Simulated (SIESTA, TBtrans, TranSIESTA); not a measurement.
# BN in line between two Ru chains (relaxed at zero bias, lead layers held): electron transport

Aim: the current through BN in line between two Ru chains (relaxed at zero bias, lead layers held) as the bias grows, with the potential solved under bias. The current runs along the third cell vector; the first and last atoms are layers of the leads.

Program: SIESTA 5.4.2, TranSIESTA 5.4.2 and TBtrans 5.4.2. Level of theory: PBE, numerical atomic orbitals (DZP), PseudoDojo norm-conserving files converted to PSML; Green functions with half-infinite leads, in the first sound run; inputs show where later runs differ. Results are calculated unless marked as measured.

Most raw output is cut from this account.

### 1. Set-up

The cell holds 14 atoms: 12 Ru, 1 B and 1 N. Cell: a = 9.000 Å, b = 9.000 Å, c = 29.625 Å, α = 90.0°, β = 90.0°, γ = 90.0°. Regions: left electrode layer, 4 atoms (4 Ru); scattering region, 6 atoms (4 Ru, 1 B and 1 N); right electrode layer, 4 atoms (4 Ru). Vacuum lies along a and b. The structure's axis is c.

### 2. Relaxation with the leads held

Contact distances set the coupling to the leads, so they are relaxed before any transport step; the lead layers are held so that they stay copies of the electrode cell.

The input, RELAX.fdf:

```
SystemLabel RELAX
NumberOfAtoms 14
NumberOfSpecies 3
%block ChemicalSpeciesLabel
  1 44 Ru
  2 5 B
  3 7 N
%endblock ChemicalSpeciesLabel
LatticeConstant 1.0 Ang
%block LatticeVectors
  9.000000 0.000000 0.000000
  0.000000 9.000000 0.000000
  0.000000 0.000000 29.625000
%endblock LatticeVectors
AtomicCoordinatesFormat Ang
%block AtomicCoordinatesAndAtomicSpecies
  4.500000 4.500000 1.125000 1
  4.500000 4.500000 3.375000 1
  4.500000 4.500000 5.625000 1
  4.500000 4.500000 7.875000 1
  4.500000 4.500000 10.125000 1
  4.500000 4.500000 12.375000 1
  4.500000 4.500000 14.260600 2
  4.500000 4.500000 15.540600 3
  4.500000 4.500000 17.250000 1
  4.500000 4.500000 19.500000 1
  4.500000 4.500000 21.750000 1
  4.500000 4.500000 24.000000 1
  4.500000 4.500000 26.250000 1
  4.500000 4.500000 28.500000 1
%endblock AtomicCoordinatesAndAtomicSpecies
XC.Functional GGA
XC.Authors PBE
PAO.BasisSize DZP
PAO.EnergyShift 0.01 Ry
PAO.SplitNorm 0.15
Mesh.Cutoff 300 Ry
ElectronicTemperature 800 K
Spin non-polarized
MaxSCFIterations 100
SCF.MustConverge false
SCF.DM.Tolerance 0.0002
SCF.H.Tolerance 0.002 eV
SCF.Mixer.Method Pulay
SCF.Mixer.Weight 0.1
SCF.Mixer.History 10
WriteMullikenPop 1
%block kgrid.MonkhorstPack
  1 0 0 0.0
  0 1 0 0.0
  0 0 4 0.0
%endblock kgrid.MonkhorstPack
MD.TypeOfRun Broyden
MD.Steps 40
MD.MaxForceTol 0.05 eV/Ang
MD.MaxDispl 0.15 Ang
Geometry.Must.Converge false
WriteForces true
WriteMDXmol true
%block Geometry.Constraints
  atom [1 -- 4]
  atom [11 -- 14]
%endblock Geometry.Constraints
```

Launch:

```
> OMP_NUM_THREADS=1 mpirun -n 4 siesta RELAX.fdf > relax.out
```

Wall time 3.1 min (4 MPI ranks of Arm Neoverse V1, shared host); peak memory 1.2 GiB.

The steps of the relaxation:

| step | energy less that of the first step (eV) |
| --- | --- |
| 1 | 0.0000 |
| 2 | -0.5028 |
| 3 | -0.6059 |
| 4 | -0.6602 |
| 5 | -0.6869 |
| 6 | -0.7010 |

The atoms that moved most (Å):

| atom | dx | dy | dz | length |
| --- | --- | --- | --- | --- |
| Ru6 | 0.000 | 0.000 | -0.169 | 0.169 |
| Ru9 | 0.000 | 0.000 | 0.157 | 0.157 |
| Ru5 | 0.000 | 0.000 | -0.070 | 0.070 |
| Ru10 | 0.000 | 0.000 | 0.026 | 0.026 |
| B7 | 0.000 | 0.000 | -0.019 | 0.019 |
| N8 | 0.000 | 0.000 | 0.016 | 0.016 |

Final coordinates:

```cif
data_structure
_symmetry_space_group_name_H-M 'P 1'
_symmetry_Int_Tables_number 1
_cell_length_a 9.0000
_cell_length_b 9.0000
_cell_length_c 29.6250
_cell_angle_alpha 90.000
_cell_angle_beta 90.000
_cell_angle_gamma 90.000
_cell_volume 2399.63
loop_
_atom_site_label
_atom_site_type_symbol
_atom_site_fract_x
_atom_site_fract_y
_atom_site_fract_z
_atom_site_occupancy
Ru1 Ru 0.50000 0.50000 0.03797 1
Ru2 Ru 0.50000 0.50000 0.11392 1
Ru3 Ru 0.50000 0.50000 0.18987 1
Ru4 Ru 0.50000 0.50000 0.26582 1
Ru5 Ru 0.50000 0.50000 0.33941 1
Ru6 Ru 0.50000 0.50000 0.41200 1
B7 B 0.50000 0.50000 0.48073 1
N8 N 0.50000 0.50000 0.52513 1
Ru9 Ru 0.50000 0.50000 0.58759 1
Ru10 Ru 0.50000 0.50000 0.65910 1
Ru11 Ru 0.50000 0.50000 0.73418 1
Ru12 Ru 0.50000 0.50000 0.81013 1
Ru13 Ru 0.50000 0.50000 0.88608 1
Ru14 Ru 0.50000 0.50000 0.96203 1
```

This step gave:

| Item | Value |
| --- | --- |
| free energy | -33297.3739 eV |
| Fermi energy | -4.380 eV |
| orbitals | 254 |
| largest force component on a free atom | 0.04068 eV/Å |
| geometry steps | 7 |

The path lists 6 of the run's 7 geometries; the energy of the last one is missing from the table. From the first geometry to the last the energy changes by -0.702 eV.

### 3. One principal layer of the lead

This step: PBE, numerical atomic orbitals (DZP), PseudoDojo norm-conserving files converted to PSML; periodic bulk run (SIESTA 5.4.2).

System of this step: principal layer of the lead. The cell holds 4 atoms: 4 Ru. Its edges and angles: a = 9.000 Å, b = 9.000 Å, c = 9.000 Å, α = 90.0°, β = 90.0°, γ = 90.0°. Vacuum lies along a and b. The structure's axis is c.

The half-infinite leads enter through self-energies, which come from the Hamiltonian of one bulk principal layer. This run also gives the lead's Fermi level, to which the junction is matched.

The input, ELEC.fdf:

```
SystemLabel ELEC
NumberOfAtoms 4
NumberOfSpecies 3
%block ChemicalSpeciesLabel
  1 44 Ru
  2 5 B
  3 7 N
%endblock ChemicalSpeciesLabel
LatticeConstant 1.0 Ang
%block LatticeVectors
  9.000000 0.000000 0.000000
  0.000000 9.000000 0.000000
  0.000000 0.000000 9.000000
%endblock LatticeVectors
AtomicCoordinatesFormat Ang
%block AtomicCoordinatesAndAtomicSpecies
  4.500000 4.500000 1.125000 1
  4.500000 4.500000 3.375000 1
  4.500000 4.500000 5.625000 1
  4.500000 4.500000 7.875000 1
%endblock AtomicCoordinatesAndAtomicSpecies
XC.Functional GGA
XC.Authors PBE
PAO.BasisSize DZP
PAO.EnergyShift 0.01 Ry
PAO.SplitNorm 0.15
Mesh.Cutoff 300 Ry
ElectronicTemperature 300 K
Spin non-polarized
MaxSCFIterations 200
SCF.MustConverge true
SCF.DM.Tolerance 0.0001
SCF.H.Tolerance 0.001 eV
SCF.Mixer.Method Pulay
SCF.Mixer.Weight 0.1
SCF.Mixer.History 10
WriteMullikenPop 1
%block kgrid.MonkhorstPack
  1 0 0 0.0
  0 1 0 0.0
  0 0 34 0.0
%endblock kgrid.MonkhorstPack
Diag.ParallelOverK true
TS.HS.Save true
TS.DE.Save true
```

Launch:

```
> OMP_NUM_THREADS=1 mpirun -n 4 siesta ELEC.fdf > main.lead.out
```

The job ended after 5.4 s (4 MPI ranks; peak memory 0.81 GiB).

Numbers from this step:

- free energy: -10978.9549 eV
- Fermi energy: -4.262 eV
- orbitals: 76
- largest coupling past the next principal layer: 0 eV

SIESTA lists orbital radii in bohr. The longest on the lead's atoms, 7.47 bohr, is 3.96 Å, so two such orbitals overlap up to 7.91 Å; the nearest atoms of layers two apart are 11.25 Å apart. The projectors of the pseudopotentials let the Hamiltonian reach a little farther than the overlap.

The open system couples each principal layer to its neighbours alone. The stored Hamiltonian has no element past the next layer.

### 4. The junction at zero bias, case first run

This step: PBE, numerical atomic orbitals (DZP), PseudoDojo norm-conserving files converted to PSML; open system by non-equilibrium Green functions (TranSIESTA 5.4.2).

System of this step: BN in line between two Ru chains as built, then relaxed. The cell holds 14 atoms: 12 Ru, 1 B and 1 N. Its edges and angles: a = 9.000 Å, b = 9.000 Å, c = 29.625 Å, α = 90.0°, β = 90.0°, γ = 90.0°. Regions: left electrode layer, 4 atoms (4 Ru); scattering region, 6 atoms (4 Ru, 1 B and 1 N); right electrode layer, 4 atoms (4 Ru). Vacuum lies along a and b. The structure's axis is c.

Now the junction itself. A periodic cycle gives a start, then the density is found from Green functions with open boundaries, summed on a complex contour that starts below the deepest valence shell.

The input, DEV.fdf:

```
SystemLabel DEV
NumberOfAtoms 14
NumberOfSpecies 3
%block ChemicalSpeciesLabel
  1 44 Ru
  2 5 B
  3 7 N
%endblock ChemicalSpeciesLabel
LatticeConstant 1.0 Ang
%block LatticeVectors
  9.000000 0.000000 0.000000
  0.000000 9.000000 0.000000
  0.000000 0.000000 29.625000
%endblock LatticeVectors
AtomicCoordinatesFormat Ang
%block AtomicCoordinatesAndAtomicSpecies
  4.500000 4.500000 1.125000 1
  4.500000 4.500000 3.375000 1
  4.500000 4.500000 5.625000 1
  4.500000 4.500000 7.875000 1
  4.500000 4.500000 10.054979 1
  4.500000 4.500000 12.205525 1
  4.500000 4.500000 14.241594 2
  4.500000 4.500000 15.556855 3
  4.500000 4.500000 17.407377 1
  4.500000 4.500000 19.525904 1
  4.500000 4.500000 21.750000 1
  4.500000 4.500000 24.000000 1
  4.500000 4.500000 26.250000 1
  4.500000 4.500000 28.500000 1
%endblock AtomicCoordinatesAndAtomicSpecies
XC.Functional GGA
XC.Authors PBE
PAO.BasisSize DZP
PAO.EnergyShift 0.01 Ry
PAO.SplitNorm 0.15
Mesh.Cutoff 300 Ry
ElectronicTemperature 300 K
Spin non-polarized
MaxSCFIterations 200
SCF.MustConverge true
SCF.DM.Tolerance 0.002
SCF.H.Tolerance 0.03 eV
TS.SCF.DM.Tolerance 0.0001
TS.SCF.H.Tolerance 2.205e-04 Ry
SCF.Mixer.Method Pulay
SCF.Mixer.Weight 0.1
SCF.Mixer.History 10
WriteMullikenPop 1
%block kgrid.MonkhorstPack
  1 0 0 0.0
  0 1 0 0.0
  0 0 6 0.0
%endblock kgrid.MonkhorstPack
%block TS.Elecs
  Left
  Right
%endblock TS.Elecs
%block TS.Elec.Left
  HS ELEC.TSHS
  DM-init bulk
  chemical-potential Left
  semi-inf-direction -A3
  electrode-position 1
  bulk true
  Eta 0.0001 eV
  Out-of-core true
  tbt.Out-of-core false
%endblock TS.Elec.Left
%block TS.Elec.Right
  HS ELEC.TSHS
  DM-init bulk
  chemical-potential Right
  semi-inf-direction +A3
  electrode-position end -1
  bulk true
  Eta 0.0001 eV
  Out-of-core true
  tbt.Out-of-core false
%endblock TS.Elec.Right
%block TS.ChemPots
  Left
  Right
%endblock TS.ChemPots
%block TS.ChemPot.Left
  mu V/2
  contour.eq
    begin
      C-Left
      T-Left
    end
%endblock TS.ChemPot.Left
%block TS.Contour.C-Left
  part circle
  from -100.0 eV + V/2 to -10 kT + V/2
  points 40
  method g-legendre
%endblock TS.Contour.C-Left
%block TS.Contour.T-Left
  part tail
  from prev to inf
  points 10
  method g-fermi
%endblock TS.Contour.T-Left
%block TS.ChemPot.Right
  mu -V/2
  contour.eq
    begin
      C-Right
      T-Right
    end
%endblock TS.ChemPot.Right
%block TS.Contour.C-Right
  part circle
  from -100.0 eV - V/2 to -10 kT - V/2
  points 40
  method g-legendre
%endblock TS.Contour.C-Right
%block TS.Contour.T-Right
  part tail
  from prev to inf
  points 10
  method g-fermi
%endblock TS.Contour.T-Right
TS.Elecs.Neglect.Principal true
TS.Contours.Eq.Pole 2.5 eV
%block TS.Contours.nEq
  neq
%endblock TS.Contours.nEq
%block TS.Contour.nEq.neq
  part line
  from -|V|/2 - 5 kT to |V|/2 + 5 kT
  delta 0.02 eV
  method mid-rule
%endblock TS.Contour.nEq.neq
SaveElectrostaticPotential true
DM.UseSaveDM true
SolutionMethod transiesta
TS.Voltage 0 eV
TS.SCF.dQ.Converge false
TS.Contours.nEq.Eta 0.005 eV
```

Launch:

```
> OMP_NUM_THREADS=1 mpirun -n 4 siesta DEV.fdf > main.scf0.out
```

Elapsed: 52 s, on 4 MPI ranks; peak memory 1.2 GiB.

This step gave:

```
orbitals                         : 254
excess charge of the open region : 0.015 e
```

The open region is not held to a fixed charge; it ends 0.015 electron over neutrality, which is small.

### 5. T(E) at 0 V, case first run

This step: PBE, numerical atomic orbitals (DZP), PseudoDojo norm-conserving files converted to PSML; open system by non-equilibrium Green functions (TBtrans 5.4.2).

T(E) comes from the Green function of the saved Hamiltonian with both leads attached, energy by energy.

The input, TBT.fdf:

```
TS.Voltage 0 eV
%block TBT.k
  1 0 0 0.0
  0 1 0 0.0
  0 0 1 0.0
%endblock TBT.k
%block TBT.Contour.line
  from -2.0125 eV to 2.0125 eV
  delta 0.025 eV
  method mid-rule
%endblock TBT.Contour.line
TBT.T.Bulk true
TBT.DOS.Gf true
TBT.T.Eig 3
TBT.Elecs.Eta 0.0001 eV
TBT.DOS.A true
TBT.Current.Orb true
%include DEV.fdf
```

Launch:

```
> OMP_NUM_THREADS=1 mpirun -n 4 tbtrans TBT.fdf > main.tbt0.out
```

It took 2.8 s on 4 MPI ranks; peak memory 0.18 GiB.

Numbers from this step:

```
transmission at the Fermi level : 0.9059
open channels of the lead       : 5.996
conductance                     : 0.9060 G₀
thermopower                     : -0.9706 μV/K
```

One spin. The transmission by energy, zero at the Fermi level:

```
energy (eV)  transmission
     -2.000         0.970
     -1.900         0.937
     -1.800         0.908
     -1.700         0.881
     -1.600         0.855
     -1.500         0.828
     -1.400         0.791
     -1.300         0.747
     -1.200         0.763
     -1.100         0.778
     -1.000         0.791
     -0.900         0.804
     -0.800         0.817
     -0.700         0.828
     -0.600         0.840
     -0.500         0.851
     -0.400         0.861
     -0.300         0.872
     -0.200         0.883
     -0.100         0.894
      0.000         0.906
      0.100         0.918
      0.200         0.931
      0.300         0.946
      0.400         0.963
      0.500         0.982
      0.600          1.00
      0.700          1.03
      0.800          1.06
      0.900          1.09
      1.000          1.12
      1.100          1.16
      1.200          1.21
      1.300          1.25
      1.400          1.30
      1.500          1.36
      1.575          1.42
      1.600          1.37
      1.700          1.39
      1.800          1.42
      1.875          1.42
      1.900          1.42
      2.000          1.39
```

Mulliken DOS an atom, one spin over height of the atomic layer and energy from the Fermi level.

Ten even steps from '0' (0.09 states/eV) to '9' (3.03 states/eV), each cell a mean:
```
000011
000001
310012
310023
210012
210012
110011
110011
110010
220021
990089
390084
170061
150050
240041
330032
430033
220023
110011
010000
010000
000001
```
Columns: height of the atomic layer (Å) from 10.1 to 19.5 (not evenly spaced); rows upwards: energy from the Fermi level (eV) from -2 to 2.

One spin. Table of open channels of the lead by energy, zero at the Fermi level:

energy (eV), open channels of the lead and a bar from the least value:
```
   -2.000       3.00 
   -1.900       3.00 
   -1.800       3.00 
   -1.700       3.00 
   -1.600       3.00 
   -1.500       3.00 
   -1.400       3.00 
   -1.300       4.00 ##########
   -1.200       4.00 ##########
   -1.100       5.99 ##############################
   -1.000       6.00 ##############################
   -0.900       6.00 ##############################
   -0.800       6.00 ##############################
   -0.700       6.00 ##############################
   -0.600       6.00 ##############################
   -0.500       6.00 ##############################
   -0.400       6.00 ##############################
   -0.300       6.00 ##############################
   -0.200       6.00 ##############################
   -0.100       6.00 ##############################
    0.000       6.00 ##############################
    0.100       5.99 ##############################
    0.200       5.99 ##############################
    0.300       4.00 ##########
    0.400       4.00 ##########
    0.500       4.00 ##########
    0.600       4.00 ##########
    0.700       4.00 ##########
    0.800       4.00 ##########
    0.900       4.00 ##########
    1.000       4.00 ##########
    1.100       4.00 ##########
    1.200       4.00 ##########
    1.300       4.00 ##########
    1.400       4.00 ##########
    1.500       4.00 ##########
    1.600       3.00 
    1.700       3.00 
    1.800       3.00 
    1.900       3.00 
    2.000       3.00
```

The density of states, device has structure finer than the step of the table below, so its rows give means over 0.2 eV, whole bins alone (the curve runs from -2 to 2 eV). Peaks (eV: height): -1.12: 5.33, 0.12: 11.7, 1.57: 5.16.

One spin; device region. Density of states, device against energy, zero at the Fermi level; means over each step:

energy (eV), density of states, device (states/eV) and a bar from the least value:
```
     -1.8        1.7 
     -1.6        1.7 
     -1.4        2.1 #
     -1.2        3.8 #######
     -1.0        4.9 ###########
     -0.8        4.3 #########
     -0.6        4.2 ########
     -0.4        4.7 ##########
     -0.2        6.8 ##################
      0.0       10.3 ##############################
      0.2        7.0 ##################
      0.4        2.2 ##
      0.6        2.3 ##
      0.8        2.5 ###
      1.0        2.8 ####
      1.2        3.1 #####
      1.4        3.8 #######
      1.6        3.1 #####
      1.8        1.8
```

Eigenchannel transmission against energy, zero at the Fermi level:

```
energy (eV)  channel 1 = channel 2  channel 3
     -2.000                  0.355      0.260
     -1.800                  0.340      0.228
     -1.600                  0.333      0.190
     -1.400                  0.332      0.126
     -1.200                  0.336     0.0914
     -1.000                  0.342      0.108
     -0.800                  0.349      0.118
     -0.600                  0.357      0.125
     -0.400                  0.366      0.128
     -0.200                  0.377      0.129
      0.000                  0.389      0.127
      0.200                  0.404      0.122
      0.400                  0.424      0.115
      0.600                  0.448      0.107
      0.800                  0.479     0.0995
      1.000                  0.516     0.0929
      1.200                  0.559     0.0888
      1.400                  0.606     0.0911
      1.600                  0.653     0.0616
      1.800                  0.687     0.0415
      2.000                  0.675     0.0368
```

The conductance is 0.906 G0. The largest eigenchannels at the Fermi level pass 0.39, 0.39 and 0.13. By hand: With G0 = 2e²/h = 77.48 µS, G = 0.906 × 77.48 µS = 70.2 µS, a resistance of 14.2 kΩ. Mott's formula S = −(π²k²T/3e) d ln T/dE has the factor 7.33 µV/K × eV at 300 K; T(−0.05 eV) = 0.9000 and T(+0.05 eV) = 0.9120 give a slope of 0.132 per eV and S ≈ -0.969 µV/K, against -0.971 from the full integral. The shot noise follows from the channels: F = ΣT(1 − T)/ΣT = 0.586 / 0.905 = 0.65.

### 6. The open system under bias, case first run, bias 0.3 V

This step: PBE, numerical atomic orbitals (DZP), PseudoDojo norm-conserving files converted to PSML; open system by non-equilibrium Green functions (TranSIESTA 5.4.2).

The lower lead's level is set to +0.15 eV and the upper one's to -0.15 eV. The run starts from the density of the voltage before, since a large jump in bias often fails to converge.

DEV.fdf: that of step 4 with these lines changed.

```diff
@@ -39,3 +39,3 @@
 Spin non-polarized
-MaxSCFIterations 200
+MaxSCFIterations 120
 SCF.MustConverge true
@@ -44,6 +44,6 @@
 TS.SCF.DM.Tolerance 0.0001
-TS.SCF.H.Tolerance 2.205e-04 Ry
+TS.SCF.H.Tolerance 3.675e-04 Ry
 SCF.Mixer.Method Pulay
 SCF.Mixer.Weight 0.1
-SCF.Mixer.History 10
+SCF.Mixer.History 4
 WriteMullikenPop 1
@@ -138,3 +138,3 @@
 SolutionMethod transiesta
-TS.Voltage 0 eV
+TS.Voltage 0.3 eV
 TS.SCF.dQ.Converge false
```

Launch:

```
> OMP_NUM_THREADS=1 mpirun -n 4 siesta DEV.fdf > main.scf0.3.out
```

It took 38 s on 4 MPI ranks; peak memory 1.2 GiB.

Numbers from this step:

| Property | Result |
| --- | --- |
| excess charge of the open region | 0.0152 e |

Electrostatic, mean over the points within 1.5 Å of the atoms' projections. Table of potential energy less that at 0 V, bias 0.3 V by z:

z (Å), potential energy less that at 0 V, bias 0.3 V (eV) and a bar from the least value:
```
        0      0.150 #############################
        1      0.148 #############################
        2      0.146 #############################
        3      0.144 ############################
        4      0.143 ############################
        5      0.142 ############################
        6      0.142 ############################
        7      0.146 #############################
        8      0.152 #############################
        9      0.146 #############################
       10      0.152 #############################
       11      0.126 ###########################
       12      0.161 ##############################
       13      0.115 ##########################
       14      0.036 ##################
       15     -0.048 ##########
       16     -0.053 #########
       17     -0.127 ##
       18     -0.143 #
       19     -0.121 ###
       20     -0.134 #
       21     -0.149 
       22     -0.150 
       23     -0.145 
       24     -0.142 #
       25     -0.143 #
       26     -0.144 #
       27     -0.146 
       28     -0.148 
       29     -0.150
```

The open region is not held to a fixed charge; it ends 0.015 electron over neutrality, which is small.

[end of part 1 of 3]

[Logs are printed without paths, hosts, clocks, repeated set-up lines and the standing remarks that a program may print on its own settings, such as how far it seeks lower states.]

[Hosts, paths, dates, database ids (printed as entryN), source tags and the programs' standing remarks are cut or masked in the printed files.]
